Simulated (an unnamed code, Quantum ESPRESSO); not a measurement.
# K(110), 5 layers, one monolayer of Li on hollow sites: vacuum level and surface dipole, part 3 of 6

Wanted: work functions and the surface dipole of K(110), 5 layers, one monolayer of Li on hollow sites at several levels, with their cost.

Quantum ESPRESSO 7.5; plane-wave DFT, PBE, GBRV ultrasoft pseudopotentials; geometry and cross-check by the unnamed code with PAW datasets.

So far. Step 4 (Potential by pp.x): The vacuum is flat to 3.2 meV/Å, so its level is well defined. Inside the slab the curve depends on the local part of the pseudopotentials; only the vacuum level has a meaning of its own. Step 5 (Macroscopic average): Where the running mean is not flat inside, average.x's window, rounded to the grid, doesn't match the spacings there.

### Step 6. Density by pp.x

plot_num = 0 writes the valence density.

File rho.in:

```
&inputpp
  prefix = 'scf'
  outdir = './out'
  filplot = 'rho.dat'
  plot_num = 0
/
```

Command:

```console
$ OMP_NUM_THREADS=1 mpirun -n 4 pp.x -in rho.in > rho.out
```

What it wrote:

```text
[banner, memory and clock lines left out]
Program POST-PROC v.7.5 starts

          URL

     ./out/scf.save/

     IMPORTANT: XC functional enforced from input :
     Exchange-correlation= PBE
                           (   1   4   3   4   0   0   0)
     Any further DFT definition will be discarded
     Please, verify this is what you really want

     negative rho (up, down):  2.305E-05 0.000E+00

     Adding external electric field

     Computed dipole along edir(3) :
        Dipole               -0.0807 Ry au,         -0.2051 Debye
        Dipole field         -0.0002 Ry au,

        Potential amp.        0.0282 Ry
        Total length         61.3045 bohr

     Calling punch_plot, plot_num =   0
     Writing data to file  rho.dat
     Message from routine chdens:
     namelist plot not found or invalid, exiting
```

Read from the output:

```
electrons by integration : 48.00 e
```

Mean over planes. The valence density, planar mean by z:

```tsv
z (Å)	valence density, planar mean (e/Å³)
2	7.3e-6
3	4.1e-5
4	2.1e-4
5	1.0e-3
6	0.00387
7	0.0168
8	0.313
9	0.124
10	0.0175
11	0.0441
12	0.350
13	0.0443
14	0.0174
15	0.124
16	0.311
17	0.0219
18	0.0181
19	0.233
20	0.214
21	0.0179
22	0.0225
23	0.323
24	0.113
25	0.0265
26	0.216
27	0.0107
28	0.00300
29	5.8e-4
30	9.7e-5
31	1.5e-5
```

Valence density in the ca plane at fractional y = 0.000, with atoms of K within 0.2 Å of it. It is the smooth field of the valence electrons, not physical close to the nuclei.

Ten steps, logarithmic in the rise over the least value, from '0' (0.0 e/Å³) to '9' (3.3 e/Å³), each cell a mean:
```
63100000000000136999963110000000000000000000
52100000000000125899852110000000000000000000
21000000000000113677632111000000000000000000
11000000000000011344321111000000000000000000
00000000000000000111111111100000000000000000
00000000000000000000111111100000000000000000
00000000100000000000011111100000000000000000
10000000000000000000011110000000000000000000
11000000000000001111111111000000000000000000
42100000000000012344321111000000000000000000
63100000000000114688642110000000000000000000
74100000000000125899852110000000000000000000
```
Columns run along c (16.0 Å, from fractional 0.49 to 0.96 of the cell), rows up along a (4.5 Å). Atoms in or near the plane, at fractional coordinates: K at (0.69, 0.95).

The density integrates to 48.000 electrons, as the 48 of the input ask.

### Step 7. Projections on atomic orbitals

Projections on atomic orbitals tell which layers and orbitals hold the states near the zero of energy.

File pdos.in:

```
&projwfc
  prefix = 'scf'
  outdir = './out'
  filpdos = 'pdos'
  Emin = -7.957
  Emax = 4.043
  DeltaE = 0.1
  ngauss = 0
  degauss = 0.01
/
```

Command:

```console
$ OMP_NUM_THREADS=1 mpirun -n 4 projwfc.x -in pdos.in > pdos.out
```

What it wrote:

```text
[banner, memory and clock lines left out]
Program PROJWFC v.7.5 starts

          URL

     ./out/scf.save/

     IMPORTANT: XC functional enforced from input :
     Exchange-correlation= PBE
                           (   1   4   3   4   0   0   0)
     Any further DFT definition will be discarded
     Please, verify this is what you really want

     negative rho (up, down):  2.305E-05 0.000E+00

     Adding external electric field

     Computed dipole along edir(3) :
        Dipole               -0.0807 Ry au,         -0.2051 Debye
        Dipole field         -0.0002 Ry au,

        Potential amp.        0.0282 Ry
        Total length         61.3045 bohr

     Gaussian broadening (read from input): ngauss,degauss=   0    0.010000

     Calling projwave ....
     one sub-group per band group will be used

     linear algebra parallelized on   4 procs

  Problem Sizes
  natomwfc =           45
  nx       =           23
  nbnd     =           29
  nkstot   =           20
  npwx     =         4829
  nkb      =           99

     Atomic states used for projection
     (read from pseudopotential files):

     state #   1: atom   1 (K  ), wfc  1 (l=0 m= 1)
     state #   2: atom   1 (K  ), wfc  2 (l=1 m= 1)
     state #   3: atom   1 (K  ), wfc  2 (l=1 m= 2)
     state #   4: atom   1 (K  ), wfc  2 (l=1 m= 3)
     state #   5: atom   1 (K  ), wfc  3 (l=0 m= 1)
     state #   6: atom   1 (K  ), wfc  4 (l=1 m= 1)
     state #   7: atom   1 (K  ), wfc  4 (l=1 m= 2)
     state #   8: atom   1 (K  ), wfc  4 (l=1 m= 3)
     state #   9: atom   2 (K  ), wfc  1 (l=0 m= 1)
     state #  10: atom   2 (K  ), wfc  2 (l=1 m= 1)
     state #  11: atom   2 (K  ), wfc  2 (l=1 m= 2)
     state #  12: atom   2 (K  ), wfc  2 (l=1 m= 3)
     state #  13: atom   2 (K  ), wfc  3 (l=0 m= 1)
     state #  14: atom   2 (K  ), wfc  4 (l=1 m= 1)
     state #  15: atom   2 (K  ), wfc  4 (l=1 m= 2)
     state #  16: atom   2 (K  ), wfc  4 (l=1 m= 3)
     state #  17: atom   3 (K  ), wfc  1 (l=0 m= 1)
     state #  18: atom   3 (K  ), wfc  2 (l=1 m= 1)
     state #  19: atom   3 (K  ), wfc  2 (l=1 m= 2)
     state #  20: atom   3 (K  ), wfc  2 (l=1 m= 3)
     state #  21: atom   3 (K  ), wfc  3 (l=0 m= 1)
     state #  22: atom   3 (K  ), wfc  4 (l=1 m= 1)
     state #  23: atom   3 (K  ), wfc  4 (l=1 m= 2)
     state #  24: atom   3 (K  ), wfc  4 (l=1 m= 3)
     state #  25: atom   4 (K  ), wfc  1 (l=0 m= 1)
     state #  26: atom   4 (K  ), wfc  2 (l=1 m= 1)
     state #  27: atom   4 (K  ), wfc  2 (l=1 m= 2)
     state #  28: atom   4 (K  ), wfc  2 (l=1 m= 3)
     state #  29: atom   4 (K  ), wfc  3 (l=0 m= 1)
     state #  30: atom   4 (K  ), wfc  4 (l=1 m= 1)
     state #  31: atom   4 (K  ), wfc  4 (l=1 m= 2)
     state #  32: atom   4 (K  ), wfc  4 (l=1 m= 3)
     state #  33: atom   5 (K  ), wfc  1 (l=0 m= 1)
     state #  34: atom   5 (K  ), wfc  2 (l=1 m= 1)
     state #  35: atom   5 (K  ), wfc  2 (l=1 m= 2)
     state #  36: atom   5 (K  ), wfc  2 (l=1 m= 3)
     state #  37: atom   5 (K  ), wfc  3 (l=0 m= 1)
     state #  38: atom   5 (K  ), wfc  4 (l=1 m= 1)
     state #  39: atom   5 (K  ), wfc  4 (l=1 m= 2)
     state #  40: atom   5 (K  ), wfc  4 (l=1 m= 3)
     state #  41: atom   6 (Li ), wfc  1 (l=0 m= 1)
     state #  42: atom   6 (Li ), wfc  2 (l=0 m= 1)
     state #  43: atom   6 (Li ), wfc  3 (l=1 m= 1)
     state #  44: atom   6 (Li ), wfc  3 (l=1 m= 2)
     state #  45: atom   6 (Li ), wfc  3 (l=1 m= 3)

[... projections of each state ...]
Lowdin Charges:

     Atom #   1: total charge =   8.9721, s =  2.4888,
     Atom #   1: total charge =   8.9721, p =  6.4834, pz=  2.0934, px=  2.1950, py=  2.1950,
     Atom #   2: total charge =   9.0032, s =  2.4073,
     Atom #   2: total charge =   9.0032, p =  6.5959, pz=  2.2133, px=  2.1895, py=  2.1930,
     Atom #   3: total charge =   8.9936, s =  2.4100,
     Atom #   3: total charge =   8.9936, p =  6.5836, pz=  2.1976, px=  2.1922, py=  2.1937,
     Atom #   4: total charge =   8.9771, s =  2.4126,
     Atom #   4: total charge =   8.9771, p =  6.5644, pz=  2.1796, px=  2.1920, py=  2.1928,
     Atom #   5: total charge =   9.0702, s =  2.3659,
     Atom #   5: total charge =   9.0702, p =  6.7043, pz=  2.2758, px=  2.2106, py=  2.2179,
     Atom #   6: total charge =   2.9274, s =  2.5230,
     Atom #   6: total charge =   2.9274, p =  0.4044, pz=  0.0708, px=  0.1757, py=  0.1578,
     Spilling Parameter:   0.0012
```

Numbers from this step:

| Property | Result |
| --- | --- |
| spilling of the projection | 0.0012 |

Projected DOS an atom over height of the atomic layer and energy from the Fermi level. Columns are the atomic layers from the bottom up.

Ten even steps from '_' (0.00 states/eV) to '@' (1.19 states/eV), each cell a mean:
```
@@####%%++%%
@@**##%%++%%
********####
============
++========--
--------==--
..::::::--..
____________
____________
____________
____________
____________
____________
____________
____________
____________
____________
____________
____________
____________
____________
____________
```
Columns: height of the atomic layer (Å) from 8.3 to 25.9 (not evenly spaced); rows upwards: energy from the Fermi level (eV) from -8.00 to 0.900.

The atomic orbitals miss 0.1 % of the occupied states; for empty states the projections can miss much more.

### Step 8. Ground state: open boundaries by the effective screening medium

Open boundaries by another road: assume_isolated = 'esm' with bc1, the slab centred on z = 0.

File esm.in:

```
&control
  prefix = 'esm'
  outdir = './out'
  pseudo_dir = './pseudo'
  calculation = 'scf'
  tprnfor = .true.
/
&system
  ibrav = 0
  nat = 6
  ntyp = 2
  ecutwfc = 40
  ecutrho = 200
  occupations = 'smearing'
  smearing = 'mv'
  degauss = 0.02
  assume_isolated = 'esm'
  esm_bc = 'bc1'
/
&electrons
  conv_thr = 1e-07
  mixing_beta = 0.4
  electron_maxstep = 120
  mixing_mode = 'local-TF'
/
ATOMIC_SPECIES
  K   39.0983  k_pbe_v1.4.uspp.F.UPF
  Li  6.9400  li_pbe_v1.4.uspp.F.UPF
CELL_PARAMETERS angstrom
  3.69816846560000 -2.61500000000000 0.00000000000000
  3.69816846560000 2.61500000000000 0.00000000000000
  0.00000000000000 0.00000000000000 33.79267386240000
ATOMIC_POSITIONS crystal
  K   0.000000000000 0.000000000000 -0.261138569333
  K   0.500000000000 0.500000000000 -0.151701580633
  K   0.000000000000 0.000000000000 -0.042264592033
  K   0.480732350564 0.480732350564 0.069760565153
  K   -0.045304560672 -0.045304560672 0.181810999050
  Li  0.428151114579 0.428151114579 0.261138569333
K_POINTS automatic
  6 6 1 0 0 0
```

Command:

```console
$ OMP_NUM_THREADS=1 mpirun -n 4 pw.x -nk 2 -in esm.in > esm.out
```

What it wrote:

```text
[banner, memory and clock lines left out]
Program PWSCF v.7.5 starts
[citation notice left out]

[...]
Message from routine setup:
[...]
bravais-lattice index     =            0
     lattice parameter (alat)  =       8.5592  a.u.
     unit-cell volume          =    4410.7002 (a.u.)^3
     number of atoms/cell      =            6
     number of atomic types    =            2
     number of electrons       =        48.00
     number of Kohn-Sham states=           29
     kinetic-energy cutoff     =      40.0000  Ry
     charge density cutoff     =     200.0000  Ry
     scf convergence threshold =      1.0E-07
     mixing beta               =       0.4000
     number of iterations used =            8  local-TF  mixing
     Exchange-correlation=  SLA  PW   PBX  PBC
                           (   1   4   3   4   0   0   0)

     Effective Screening Medium Method
     Boundary Conditions: Vacuum-Slab-Vacuum
     total charge in unit cell        =   0.0000
     grid points for fit at edges     =        4

[...]
PseudoPot. # 1 for K  read from file:
     ./pseudo/k_pbe_v1.4.uspp.F.UPF
     Pseudo is Ultrasoft + core correction, Zval =  9.0
     Generated by new atomic code, or converted to UPF format
     Using radial grid of  841 points,  6 beta functions with:
                l(1) =   0
                l(2) =   0
                l(3) =   1
                l(4) =   1
                l(5) =   2
                l(6) =   2
     Q(r) pseudized with  6 coefficients,  rinner =    1.500   1.500   1.500
                                                       1.500   1.500

     PseudoPot. # 2 for Li read from file:
     ./pseudo/li_pbe_v1.4.uspp.F.UPF
     Pseudo is Ultrasoft, Zval =  3.0
     Generated by new atomic code, or converted to UPF format
     Using radial grid of  751 points,  5 beta functions with:
                l(1) =   0
                l(2) =   0
                l(3) =   0
                l(4) =   1
                l(5) =   1
     Q(r) pseudized with 10 coefficients,  rinner =    1.150   1.150   1.150

     atomic species   valence    mass     pseudopotential
     K                 9.00    39.09830     K ( 1.00)
     Li                3.00     6.94000     Li( 1.00)

      2 Sym. Ops. (no inversion) found

[...]
number of k points=    13  Marzari-Vanderbilt smearing, width (Ry)=  0.0200
[...]
Dense  grid:   210843 G-vectors     FFT dimensions: (  40,  40, 288)

     Smooth grid:   150611 G-vectors     FFT dimensions: (  36,  36, 270)

     Initial potential from superposition of free atoms

     starting charge      45.0322, renormalised to      48.0000

     negative rho (up, down):  1.586E-04 0.000E+00
     Starting wfcs are   45 randomized atomic wfcs

     Self-consistent Calculation

     iteration #  1     ecut=    40.00 Ry     beta= 0.40
     Davidson diagonalization with overlap
     c_bands:  1 eigenvalues not converged
     ethr =  1.00E-02,  avg # of iterations = 12.3

     negative rho (up, down):  1.189E-01 0.000E+00

     total energy              =    -300.80320248 Ry
     estimated scf accuracy    <     257.08512774 Ry

     iteration #  2     ecut=    40.00 Ry     beta= 0.40
[...]
negative rho (up, down):  2.798E-01 0.000E+00

[...]
total energy              =    -301.09773481 Ry
     estimated scf accuracy    <      52.26679482 Ry

     iteration #  3     ecut=    40.00 Ry     beta= 0.40
[...]
negative rho (up, down):  4.742E-01 0.000E+00

[...]
total energy              =    -299.18521867 Ry
     estimated scf accuracy    <      24.76890746 Ry

     iteration #  4     ecut=    40.00 Ry     beta= 0.40
[...]
negative rho (up, down):  4.648E-01 0.000E+00

[...]
total energy              =    -299.63927473 Ry
     estimated scf accuracy    <      13.44199460 Ry

     iteration #  5     ecut=    40.00 Ry     beta= 0.40
[...]
negative rho (up, down):  3.146E-01 0.000E+00

[...]
total energy              =    -297.41977888 Ry
     estimated scf accuracy    <      12.97166502 Ry

     iteration #  6     ecut=    40.00 Ry     beta= 0.40
[...]
negative rho (up, down):  2.680E-01 0.000E+00

[...]
total energy              =    -295.28131557 Ry
     estimated scf accuracy    <      10.70815582 Ry

[...]
iteration # 78     ecut=    40.00 Ry     beta= 0.40
[...]
c_bands:  2 eigenvalues not converged
     c_bands:  4 eigenvalues not converged
[...]
negative rho (up, down):  8.993E-05 0.000E+00

[...]
total energy              =    -299.34361333 Ry
     estimated scf accuracy    <       0.00000308 Ry

     iteration # 79     ecut=    40.00 Ry     beta= 0.40
[...]
negative rho (up, down):  7.982E-05 0.000E+00

[...]
total energy              =    -299.34362045 Ry
     estimated scf accuracy    <       0.00000106 Ry

     iteration # 80     ecut=    40.00 Ry     beta= 0.40
[...]
negative rho (up, down):  6.147E-05 0.000E+00

[...]
total energy              =    -299.34362474 Ry
     estimated scf accuracy    <       0.00000077 Ry

     iteration # 81     ecut=    40.00 Ry     beta= 0.40
[...]
negative rho (up, down):  2.321E-05 0.000E+00

[...]
End of self-consistent calculation

          k = 0.0000 0.0000 0.0000 ( 18887 PWs)   bands (ev):

   -51.0345 -34.9159 -34.7317 -34.7265 -34.7235 -34.5181 -18.4086 -18.3571
   -18.3518 -18.2296 -18.2060 -18.1899 -18.1828 -18.1791 -18.1748 -18.1734
   -18.1694 -18.1676 -17.9911 -17.9818 -17.9649  -4.7251  -4.5560  -4.2110
    -3.7048  -3.0886  -2.4863  -1.8071  -1.2480

          k = 0.1021 0.1443 0.0000 ( 18859 PWs)   bands (ev):

   -51.0345 -34.9153 -34.7311 -34.7258 -34.7230 -34.5175 -18.4069 -18.3683
   -18.3546 -18.2259 -18.2090 -18.1954 -18.1940 -18.1835 -18.1795 -18.1773
   -18.1736 -18.1711 -17.9907 -17.9893 -17.9702  -4.4680  -4.3077  -3.9687
    -3.4699  -2.8631  -2.2576  -1.6416  -1.0725

[...]
the Fermi energy is    -2.5869 ev

!    total energy              =    -299.34364292 Ry
     estimated scf accuracy    <       0.00000009 Ry
     smearing contrib. (-TS)   =      -0.00161708 Ry
     internal energy E=F+TS    =    -299.34202584 Ry

     The total energy is F=E-TS. E is the sum of the following terms:
     one-electron contribution =    5019.89755439 Ry
     hartree contribution      =   -2517.13302512 Ry
     xc contribution           =     -48.10226105 Ry
     ewald contribution        =   -2754.00429405 Ry

     convergence has been achieved in  81 iterations

     negative rho (up, down):  2.321E-05 0.000E+00

     Forces acting on atoms (cartesian axes, Ry/au):

     atom    1 type  1   force =     0.00008997   -0.00000000   -0.00100325
     atom    2 type  1   force =    -0.00005797   -0.00000000    0.00000356
     atom    3 type  1   force =    -0.00004364   -0.00000000    0.00015880
     atom    4 type  1   force =    -0.00005511    0.00000000   -0.00046389
     atom    5 type  1   force =     0.00003288    0.00000000   -0.00016966
     atom    6 type  2   force =     0.00003386    0.00000000    0.00009506

     Total force =     0.001142     Total SCF correction =     0.000914
     SCF correction compared to forces is large: reduce conv_thr to get better values

[...]
```

Numbers from this step:

| Quantity | Value |
| --- | --- |
| Fermi energy | -2.587 eV |
| vacuum line at the lower end of the cell, over the Fermi level | 2.396 eV |
| vacuum line at the upper end of the cell, over the Fermi level | 2.778 eV |

Electrostatic potential energy of an electron; zero at the Fermi level. The potential energy, planar mean by z:

z (Å), potential energy, planar mean (eV) and a bar from the least value:
```
      -16       2.40 #############################
      -15       2.40 #############################
      -14       2.39 #############################
      -13       2.38 #############################
      -12       2.31 #############################
      -11       1.99 ############################
      -10       0.73 ########################
       -9      -7.08 #
       -8      -0.20 #####################
       -7       1.80 ###########################
       -6       0.01 ######################
       -5      -7.31 
       -4       0.95 #########################
       -3       1.69 ###########################
       -2      -2.25 ###############
       -1      -4.05 ##########
        0       1.53 ##########################
        1       1.41 ##########################
        2      -5.07 #######
        3      -1.57 #################
        4       1.78 ###########################
        5       0.99 #########################
        6      -7.15 
        7       0.17 ######################
        8       1.45 ##########################
        9      -0.02 ######################
       10       1.97 ############################
       11       2.62 ##############################
       12       2.75 ##############################
       13       2.77 ##############################
       14       2.78 ##############################
       15       2.78 ##############################
       16       2.78 ##############################
```

The vacuum levels are read from the outermost 0.7 Å of the cell on either side.

The run needed 81 iterations to bring the estimated error under 1e-07 Ry; the largest force on any atom, held or free, is 0.03 eV/Å.

The upper level is 2.778 eV against 2.787 eV from the periodic run.

(Continued in part 4 of 6.)

[Logs are printed without paths, hosts, clocks, repeated set-up lines and the standing remarks that a program may print on its own settings, such as how far it seeks lower states.]

[Hosts, paths, dates, database ids (printed as entryN), source tags and the programs' standing remarks are cut or masked in the printed files.]

[Maps of the electrostatic potential energy from the unnamed code leave out the sawtooth potential of an applied field or a dipole correction, so their vacuum need not be flat; planar profiles and work functions include it.]
